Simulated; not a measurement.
# Ge2WN4 (MoSi2N4-type monolayer): band gap by G0W0 on PBE, part 2 of 2

How far does one-shot GW move the PBE gap of Ge2WN4 (MoSi2N4-type monolayer)?

PBE, then G0W0 on it, plane waves, PAW. Known limits of the many-body steps: not at the basis limit; coarse mesh for a sheet; no spin-orbit coupling.

So far. Step 2 (The PBE band structure): The gap is indirect, with the least direct gap 0.50 eV higher. Step 3 (One-shot GW): The gap on the mesh goes from 1.31 eV to 1.88 eV, a correction of +0.57 eV. Between the two edge states, bare exchange in place of the xc potential would open the gap by 4.09 eV, and correlation takes back 3.53 eV. The start differs from the 1.26 eV found before because this mesh misses an edge.

### 3. One-shot GW (continued)

Level of this step: G0W0 on PBE, plane waves, PAW; PAW set soft_1.

How the two edges are built up, in eV (the quasiparticle level is the starting level plus Σx plus Σc less Vxc):

| run | edge | start | Σx | Σc | Vxc | Z | QP |
| --- | --- | --- | --- | --- | --- | --- | --- |
| G0W0 | valence top | -5.36 | -19.04 | 0.42 | -18.78 | 0.76 | -5.20 |
| G0W0 | conduction bottom | -4.05 | -16.48 | -3.11 | -20.32 | 0.75 | -3.31 |

The mesh misses an edge: the PBE gap is 1.31 eV on it and 1.26 eV over path and its own mesh together. Taking the shift of +0.57 eV as rigid gives 1.83 eV for the zone.

### 4. Spin-orbit coupling

The many-body steps leave out spin-orbit coupling, so its effect is taken from a two-component run, with twice the bands.

This step: DFT, PBE with spin-orbit coupling, plane waves, PAW; PAW set soft_1.

The input, input.yaml:

```yaml
crystal:
  lattice:
    - [3.0225679901, 0.0, 0.0]
    - [-1.511283995, 2.6176206641, 0.0]
    - [0.0, 0.0, 38.0]
  atoms:
    - { symbol: W, position: [0.0, 0.0, 0.5] }
    - { symbol: "N", position: [0.3333333333, 0.6666666667, 0.5320268673] }
    - { symbol: "N", position: [0.3333333333, 0.6666666667, 0.4679731327] }
    - { symbol: Ge, position: [0.3333333333, 0.6666666667, 0.5814330809] }
    - { symbol: Ge, position: [0.3333333333, 0.6666666667, 0.4185669191] }
    - { symbol: "N", position: [0.6666666667, 0.3333333333, 0.5976206751] }
    - { symbol: "N", position: [0.6666666667, 0.3333333333, 0.4023793249] }
  periodic: [true, true, false]
kpoints:
  mp_grid: { grid: [9, 9, 1] }
  band_path:
    path:
      - [0, 0, 0]
      - [0.5, 0, 0]
      - [0.3333333333333, 0.3333333333333, 0]
      - [0, 0, 0]
    npoints: 10
hamiltonian:
  xc: pbe
  pseudopotentials: { kind: paw_fr, paw: { folder: soft_1 } }
scf:
  occupations: { method: fermi_dirac, width: 0.02 }
  n_extra_bands: 12
magnetization:
  noncollinear: true
  spin_orbit: true
output:
  eigenvalues: true
```

The run is started by

```sh
dft run input.yaml --threads 4 --pin off --max-ram 17510MiB --backend cpu --events-out ev --progress --plain --runs-dir out
```

Numbers of over 12 decimals in the logs are rounded to 6 here.

Output:

```text
[...]
non-collinear run that drives no moment, with spin-orbit: no starting moment large enough to seed its density (crystal.atoms[].spin), no starting occupations that ask for one, no magnetisation constraint and no magnetic field, so the semilocal B_xc is pinned to zero
Crystal: 7 atoms, lattice volume = 300.654 Å³
Basis set: ecut = 420 eV, 5767 PW (Γ)
Bands: 74, of which v1, the nominal top of the filled ones, is band 62 counted from 1 (61 counted from 0)
Symmetry: 12 space group operations + 12 with time reversal
[...]
k-points: 12 of 81 (time reversal used)
Projection manifold: j_resolved (fully-relativistic pseudo-atomic orbitals)
[...]
SCF iter   1: F=—  HF=-20545.189645 eV  |F-HF|=—  |Δ(HF+E_count)|=         —  Δρ=8.77e-2  dr2=2.62e1  dr2_m=0.00e0 (ungated)  ethr=3.10e-3  |M|=0.00e0 ∫|m|=0.00e0 μB  |m|>n=0.0e0 m-floor=0.0e0 τ_xc=0.0e0  β_m=0.30  ⟨swp⟩=10.4  Hψ=5898  notcnv=0  defer=2
[...]
spin=Noncollinear: Resta preconditioning applied to the charge; magnetization (m_x, m_y, m_z) channels mix plain (no charge-response kernel on spin).
SCF iter   2: F=—  HF=-20538.677771 eV  |F-HF|=—  |Δ(HF+E_count)|=    6.51e0  Δρ=2.84e-2  dr2=2.37e0  dr2_m=0.00e0 (ungated)  ethr=3.10e-3  |M|=0.00e0 ∫|m|=0.00e0 μB  |m|>n=0.0e0 m-floor=0.0e0 τ_xc=0.0e0  β_m=0.34  ⟨swp⟩=4.7  Hψ=2619  notcnv=0  defer=70
[...]
SCF iter  10: F=-20538.190091 eV  HF=-20538.190091 eV  |F-HF|=3.90e-8  |Δ(HF+E_count)|=   5.22e-8  Δρ=4.29e-6  dr2=5.93e-8  dr2_m=0.00e0 (ungated)  ethr=1.61e-10  |M|=0.00e0 ∫|m|=0.00e0 μB  |m|>n=0.0e0 m-floor=0.0e0 τ_xc=0.0e0  ⟨swp⟩=20.1  Hψ=5450  notcnv=0
SCF 1 converged in 10 iterations: F = -20538.190091 eV  dr2 = 5.93e-8
[...]
SCF converged after 10 iterations
Magnetization: |M| = 0.0000 μB,  M = (+0.0000, +0.0000, +0.0000) μB
Absolute magnetization: 0.0000 μB (∫|m|)
  site 0: m = (+0.0000, +0.0000, +0.0000) μB, |m| = 0.0000 μB  (R = 0.88 Å)
  site 1: m = (+0.0000, +0.0000, +0.0000) μB, |m| = 0.0000 μB  (R = 0.77 Å)
  site 2: m = (+0.0000, +0.0000, +0.0000) μB, |m| = 0.0000 μB  (R = 0.77 Å)
  site 3: m = (+0.0000, +0.0000, +0.0000) μB, |m| = 0.0000 μB  (R = 0.76 Å)
  site 4: m = (+0.0000, +0.0000, +0.0000) μB, |m| = 0.0000 μB  (R = 0.76 Å)
  site 5: m = (+0.0000, +0.0000, +0.0000) μB, |m| = 0.0000 μB  (R = 0.76 Å)
  site 6: m = (+0.0000, +0.0000, +0.0000) μB, |m| = 0.0000 μB  (R = 0.76 Å)
Free energy (F): -20538.190091 eV
[...]
Internal energy: -20538.190091 eV  (E = F + TS)
E sigma→0 (E₀):  -20538.190091 eV
Fermi energy:    -4.694159 eV
[...]
--- Band table (eV; the first three rows and the last of 12) ---
  k-point 0: bands = [... 58 lower, -7.4650, -7.4650, -5.3554, -5.3554, -3.5097, -3.5097, -3.4883, -3.4883, ... 8 higher]
  k-point 1: bands = [... 58 lower, -7.3274, -7.3274, -5.3702, -5.3702, -3.5140, -3.5140, -3.0437, -3.0437, ... 8 higher]
  k-point 2: bands = [... 58 lower, -7.4818, -7.4818, -6.1245, -6.1245, -3.1297, -3.1297, -2.5670, -2.5670, ... 8 higher]
  k-point 11: bands = [... 58 lower, -7.9115, -7.8773, -6.1006, -5.6548, -4.0527, -4.0362, -1.9690, -1.5203, ... 8 higher]
```

Run time: 86 s. Hardware: 4 threads of Arm Neoverse V1, shared host; peak memory 2.1 GiB; 5.6 min of CPU time.

Numbers from this step:

- filled bands: 62
- gap: 1.245 eV
- valence top at: k = (0.033, 0.033, 0.000)
- conduction bottom at: K
- least direct gap: 1.602 eV
- cell height: 38 Å
- thickness between outer atoms: 7.419 Å
- ionisation potential (top face): 5.297 eV
- electron affinity (top face): 4.053 eV

The gap stands −0.02 eV against PBE.

With spin-orbit coupling the PBE gap goes from 1.261 eV to 1.245 eV, a change of −0.017 eV, read at the same corners and edge points and on the mesh. Added to the G0W0 gap, 1.829 eV (1.882 eV on the mesh, less 0.053 eV for edges off it), it gives 1.812 eV.

### 5. What came out

| Quantity | Value |
| --- | --- |
| PBE gap | 1.26 eV, indirect |
| G0W0 gap on the mesh | 1.88 eV, from k = Γ to k = (0.333, 0.333, 0.000) |
| G0W0 gap over the zone (rigid shift) | 1.83 eV |
| with the spin-orbit change | 1.81 eV |
| GW settings | 6×6×1 mesh, 357 empty bands, screening to 65 eV, PAW set soft_1 files |
| known limits | not at the basis limit; coarse mesh for a sheet |

What this shows: G0W0 changes the gap by +0.57 eV, from 1.31 eV to 1.88 eV on the mesh: the valence edge shifts by +0.16 eV and the conduction edge by +0.73 eV on the run's own scale; in a sheet such absolute shifts are far from their band limit. Z is 0.76 and 0.75 at the edges, as usual for well-defined quasiparticles. The GW step took 4.2 min, about 21 times the 12 s of the PBE step. Bands and cutoff are finite, so the gap is not at the basis limit. The miss can reach some tenths of an eV and take either sign; the mesh is an error of its own. The mesh in the plane is coarse for a sheet; gap and any exciton binding can still move on denser ones.

[Paths, hosts, dates, memory and timing lines, banners, echoed tables and standing remarks are left out of the program output.]

[Logs are printed without paths, hosts, clocks, repeated set-up lines and the standing remarks that a program may print on its own settings, such as how far it seeks lower states.]

[Runs of the session that timed out or met a known fault of the program may be left out.]

[Cells called generated may have been cut or substituted from an entry of the Crystallography Open Database or the Materials Project.]

[Hosts, paths, dates, database ids (printed as entryN), source tags and the programs' standing remarks are cut or masked in the printed files.]
